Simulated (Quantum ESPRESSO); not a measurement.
# Band extrema and thermoelectric coefficients of Al3GaAs4 (ordered alloy, x = 0.25, cubic ordering, run in its primitive cell, cell built by hand), part 4 of 6

How do electrons and holes move in Al3GaAs4 (ordered alloy, x = 0.25, cubic ordering, run in its primitive cell, cell built by hand)? Find the band edges, their curvature and the transport coefficients against doping.

Quantum ESPRESSO 7.5; DFT PBEsol, scalar-relativistic, plane waves, GBRV ultrasoft pseudopotentials.

So far, gap on the ground-state mesh (eV): step 2 (a first look on a coarse mesh) 1.08; step 3 (relaxing cell and atoms, occupations fixed, SCF threshold …) 1.05. The relaxed cell has a = 5.674 Å (conventional setting).

The structure was built from a prototype and need not be the compound's stable phase.

## (5) Bands over the whole zone

Transport needs the bands over the whole zone. They are solved at fixed density on 10×10×10 points, with empty bands.

Input file nscf.in:

```
 &control
  verbosity = 'high'
    calculation='nscf',
    prefix='x',
    outdir='./tmp',
    pseudo_dir='./pseudo',
 /
 &system
  nbnd = 38
    ibrav=0,
    nat=8,
    ntyp=3,
    ecutwfc=45.0,
    ecutrho=270.0,
    occupations='fixed',
 /
 &electrons
  diago_full_acc = .true.
  diago_thr_init = 1.0d-9
    conv_thr=1.0d-12,
    mixing_beta=0.7,
    electron_maxstep=100,
 /
ATOMIC_SPECIES
 Ga     69.7230  Ga.upf
 Al     26.9815  Al.upf
 As     74.9216  As.upf
CELL_PARAMETERS angstrom
     5.674285332    0.000000000    0.000000000
     0.000000000    5.674285332    0.000000000
     0.000000000    0.000000000    5.674285332
ATOMIC_POSITIONS crystal
 Ga     0.000000000   0.000000000   0.000000000
 Al     0.000000000   0.500000000   0.500000000
 Al     0.500000000   0.000000000   0.500000000
 Al     0.500000000   0.500000000   0.000000000
 As     0.250257652   0.250257652   0.250257652
 As     0.250257652   0.749742348   0.749742348
 As     0.749742348   0.250257652   0.749742348
 As     0.749742348   0.749742348   0.250257652
K_POINTS automatic
 10 10 10 0 0 0
```

Launch:

```console
OMP_NUM_THREADS=1 mpirun -n 4 pw.x -nk 4 -in nscf.in > nscf.out
```

Log:

```text
[banner, memory and clock lines left out]
Program PWSCF v.7.5

     Atomic positions and unit cell read from directory:
     ./tmp/x.save/

     Message from routine setup:
     using ibrav=0 with symmetry is DISCOURAGED, use correct ibrav instead

     G-vector sticks info

     bravais-lattice index     =            0
     lattice parameter (alat)  =      10.7228  a.u.
     unit-cell volume          =    1232.9064 (a.u.)^3
     number of atoms/cell      =            8
     number of atomic types    =            3
     number of electrons       =        48.00
     number of Kohn-Sham states=           38
     kinetic-energy cutoff     =      45.0000  Ry
     charge density cutoff     =     270.0000  Ry
     Exchange-correlation= SLA  PW   PSX  PSC
                           (   1   4  10   8   0   0   0)

     celldm(1)=  10.722845  celldm(2)=   0.000000  celldm(3)=   0.000000
     celldm(4)=   0.000000  celldm(5)=   0.000000  celldm(6)=   0.000000

     crystal axes: (cart. coord. in units of alat)
               a(1) = (   1.000000   0.000000   0.000000 )
               a(2) = (   0.000000   1.000000   0.000000 )
               a(3) = (   0.000000   0.000000   1.000000 )

     reciprocal axes: (cart. coord. in units 2 pi/alat)
               b(1) = (  1.000000  0.000000  0.000000 )
               b(2) = (  0.000000  1.000000  0.000000 )
               b(3) = (  0.000000  0.000000  1.000000 )

     PseudoPot. # 1 for Ga read from file:
     ./pseudo/Ga.upf
     Pseudo is Ultrasoft + core correction, Zval = 19.0
     Using radial grid of  871 points,  6 beta functions with:
                l(1) =   0
                l(2) =   0
                l(3) =   1
                l(4) =   1
                l(5) =   2
                l(6) =   2
     Q(r) pseudized with  8 coefficients,  rinner =    1.250   1.250   1.250
                                                       1.250   1.250

     PseudoPot. # 2 for Al read from file:
     ./pseudo/Al.upf
     Pseudo is Ultrasoft + core correction, Zval =  3.0
     Using radial grid of  893 points,  3 beta functions with:
                l(1) =   0
                l(2) =   1
                l(3) =   2
     Q(r) pseudized with  8 coefficients,  rinner =    0.900   0.900   0.900
                                                       0.900   0.900

     PseudoPot. # 3 for As read from file:
     ./pseudo/As.upf
     Pseudo is Ultrasoft + core correction, Zval =  5.0
     Using radial grid of  875 points,  6 beta functions with:
                l(1) =   0
                l(2) =   0
                l(3) =   1
                l(4) =   1
                l(5) =   2
                l(6) =   2
     Q(r) pseudized with  8 coefficients,  rinner =    1.300   1.300   1.300
                                                       1.300   1.300

     atomic species   valence    mass     pseudopotential
     Ga               19.00    69.72300     Ga( 1.00)
     Al                3.00    26.98150     Al( 1.00)
     As                5.00    74.92160     As( 1.00)

     24 Sym. Ops. (no inversion) found

   Cartesian axes

     site n.     atom                  positions (alat units)
         1        Ga     tau(   1) = (   0.0000000   0.0000000   0.0000000  )
         2        Al     tau(   2) = (   0.0000000   0.5000000   0.5000000  )
         3        Al     tau(   3) = (   0.5000000   0.0000000   0.5000000  )
         4        Al     tau(   4) = (   0.5000000   0.5000000   0.0000000  )
         5        As     tau(   5) = (   0.2502577   0.2502577   0.2502577  )
         6        As     tau(   6) = (   0.2502577   0.7497423   0.7497423  )
         7        As     tau(   7) = (   0.7497423   0.2502577   0.7497423  )
         8        As     tau(   8) = (   0.7497423   0.7497423   0.2502577  )

   Crystallographic axes

     site n.     atom                  positions (cryst. coord.)
         1        Ga     tau(   1) = (  0.0000000  0.0000000  0.0000000  )
         2        Al     tau(   2) = (  0.0000000  0.5000000  0.5000000  )
         3        Al     tau(   3) = (  0.5000000  0.0000000  0.5000000  )
         4        Al     tau(   4) = (  0.5000000  0.5000000  0.0000000  )
         5        As     tau(   5) = (  0.2502577  0.2502577  0.2502577  )
         6        As     tau(   6) = (  0.2502577  0.7497423  0.7497423  )
         7        As     tau(   7) = (  0.7497423  0.2502577  0.7497423  )
         8        As     tau(   8) = (  0.7497423  0.7497423  0.2502577  )

     number of k points=    56
                       cart. coord. in units 2pi/alat
        k(    1) = (   0.0000000   0.0000000   0.0000000), wk =   0.0020000
        k(    2) = (   0.0000000   0.0000000   0.1000000), wk =   0.0120000
        k(    3) = (   0.0000000   0.0000000   0.2000000), wk =   0.0120000
        k(    4) = (   0.0000000   0.0000000   0.3000000), wk =   0.0120000
        k(    5) = (   0.0000000   0.0000000   0.4000000), wk =   0.0120000
        k(    6) = (   0.0000000   0.0000000  -0.5000000), wk =   0.0060000
        [...]

                       cryst. coord.
        k(    1) = (   0.0000000   0.0000000   0.0000000), wk =   0.0020000
        k(    2) = (   0.0000000   0.0000000   0.1000000), wk =   0.0120000
        k(    3) = (   0.0000000   0.0000000   0.2000000), wk =   0.0120000
        k(    4) = (   0.0000000   0.0000000   0.3000000), wk =   0.0120000
        k(    5) = (   0.0000000   0.0000000   0.4000000), wk =   0.0120000
        k(    6) = (   0.0000000   0.0000000  -0.5000000), wk =   0.0060000
        [...]

     Dense  grid:    92349 G-vectors     FFT dimensions: (  60,  60,  60)

     Smooth grid:    50301 G-vectors     FFT dimensions: (  45,  45,  45)

     Dynamical RAM for                 wfc:       3.64 MB

     Dynamical RAM for     wfc (w. buffer):       3.64 MB

     Dynamical RAM for           str. fact:       4.23 MB

     Dynamical RAM for           local pot:       0.00 MB

     Dynamical RAM for          nlocal pot:      11.22 MB

     Dynamical RAM for                qrad:       3.96 MB

     Dynamical RAM for          rho,v,vnew:       9.17 MB

     Dynamical RAM for           G-vectors:       5.67 MB

     Dynamical RAM for          h,s,v(r/c):       0.26 MB

     Dynamical RAM for          <psi|beta>:       0.07 MB

     Dynamical RAM for                 psi:       7.29 MB

     Dynamical RAM for                hpsi:       7.29 MB

     Dynamical RAM for                spsi:       7.29 MB

     Dynamical RAM for      wfcinit/wfcrot:       7.32 MB

     Dynamical RAM for           addusdens:      67.99 MB

     The potential is recalculated from file :
     ./tmp/x.save/charge-density

     Starting wfcs are   40 randomized atomic wfcs

     Band Structure Calculation
     Davidson diagonalization with overlap

     Computing kpt #:     1  of    14 on this pool

     Computing kpt #:     2  of    14 on this pool

     Computing kpt #:     3  of    14 on this pool

     Computing kpt #:     4  of    14 on this pool

     Computing kpt #:     5  of    14 on this pool

     Computing kpt #:     6  of    14 on this pool

     Computing kpt #:     7  of    14 on this pool

     Computing kpt #:     8  of    14 on this pool

     Computing kpt #:     9  of    14 on this pool

     Computing kpt #:    10  of    14 on this pool

     Computing kpt #:    11  of    14 on this pool

     Computing kpt #:    12  of    14 on this pool
     c_bands:  1 eigenvalues not converged

     Computing kpt #:    13  of    14 on this pool

     Computing kpt #:    14  of    14 on this pool

     ethr =  1.00E-09,  avg # of iterations = 57.2

     End of band structure calculation

          k = 0.0000 0.0000 0.0000 (  6355 PWs)   bands (ev):

   -88.5547 -88.5547 -88.5547  -9.1630  -9.1630  -9.1630  -9.0867  -9.0867
    -6.7871  -4.6933  -4.6933  -4.6933  -0.9959  -0.2283  -0.2283   2.9823
     2.9823   2.9823   2.9963   2.9963   2.9963   5.2798   5.2798   5.2798
     6.4989   6.6423   6.6423   6.6423   7.2005   7.5616   7.5616   9.3880
     9.3880   9.3880  13.5904  14.5008  14.5008  15.4102

          k = 0.0000 0.0000 0.1000 (  6291 PWs)   bands (ev):

   -88.5546 -88.5546 -88.5545  -9.1632  -9.1631  -9.1631  -9.0867  -9.0866
    -6.7528  -4.7813  -4.6897  -4.6897  -0.9375  -0.2040  -0.1349   2.8685
     2.8971   2.9068   2.9068   3.0267   3.0267   4.8749   5.1797   5.1797
     6.6161   6.8341   6.8341   6.8818   7.4669   7.6818   7.7530   9.2535
     9.5405   9.5405  13.7788  14.0476  14.5369  14.9584

          k = 0.0000 0.0000 0.2000 (  6299 PWs)   bands (ev):

   -88.5546 -88.5546 -88.5546  -9.1638  -9.1634  -9.1634  -9.0867  -9.0864
    -6.6511  -5.0125  -4.6802  -4.6802  -0.8079  -0.1359   0.1521   2.5963
     2.6520   2.7168   2.7168   3.1351   3.1351   4.1473   4.9173   4.9173
     6.7574   7.3582   7.3582   7.3723   7.9613   8.2031   8.2778   8.9192
     9.9536   9.9536  13.1497  13.9182  13.9182  14.2538

          k = 0.0000 0.0000 0.3000 (  6283 PWs)   bands (ev):

   -88.5546 -88.5546 -88.5544  -9.1646  -9.1638  -9.1638  -9.0866  -9.0861
    -6.4853  -5.3207  -4.6684  -4.6684  -0.6741  -0.0408   0.6150   2.2926
     2.3668   2.5151   2.5151   3.3132   3.3132   3.3796   4.5715   4.5715
     6.9713   7.8448   8.1122   8.1122   8.4374   8.6254   8.9545   9.0407
    10.5413  10.5413  12.4034  12.7201  12.7201  13.2128

     [... levels at further points cut ...]
          k =-0.5000-0.5000-0.5000 (  6272 PWs)   bands (ev):

   -88.5545 -88.5545 -88.5545  -9.1675  -9.1675  -9.1675  -9.0850  -9.0850
    -5.4472  -5.2299  -5.2299  -5.2299  -1.0123  -0.4048  -0.4048  -0.4048
     4.3471   4.3471   4.3471   4.3893   4.3893   4.4303   4.4303   4.4303
     6.3291   7.2819   7.2819   7.2819   9.8166   9.8166   9.8166   9.8373
     9.8373   9.8373  10.1039  10.1039  12.7936  12.9078

     highest occupied, lowest unoccupied level (ev):     5.2798    6.3291

     XML data file, pseudopotentials, collected wavefunctions
```

It took 74 s on 4 MPI ranks of Arm Neoverse V1, shared host; peak memory 0.14 GiB.

Numbers from this step:

```yaml
gap_on_the_band_mesh: 1.049 eV
```

(Continued in part 5 of 6.)

[Launcher and loader lines and one remark on files are left out of these logs.]

[Logs are printed without paths, hosts, clocks, repeated set-up lines and the standing remarks that a program may print on its own settings, such as how far it seeks lower states.]

[Hosts, paths, dates, database ids (printed as entryN), source tags and the programs' standing remarks are cut or masked in the printed files.]
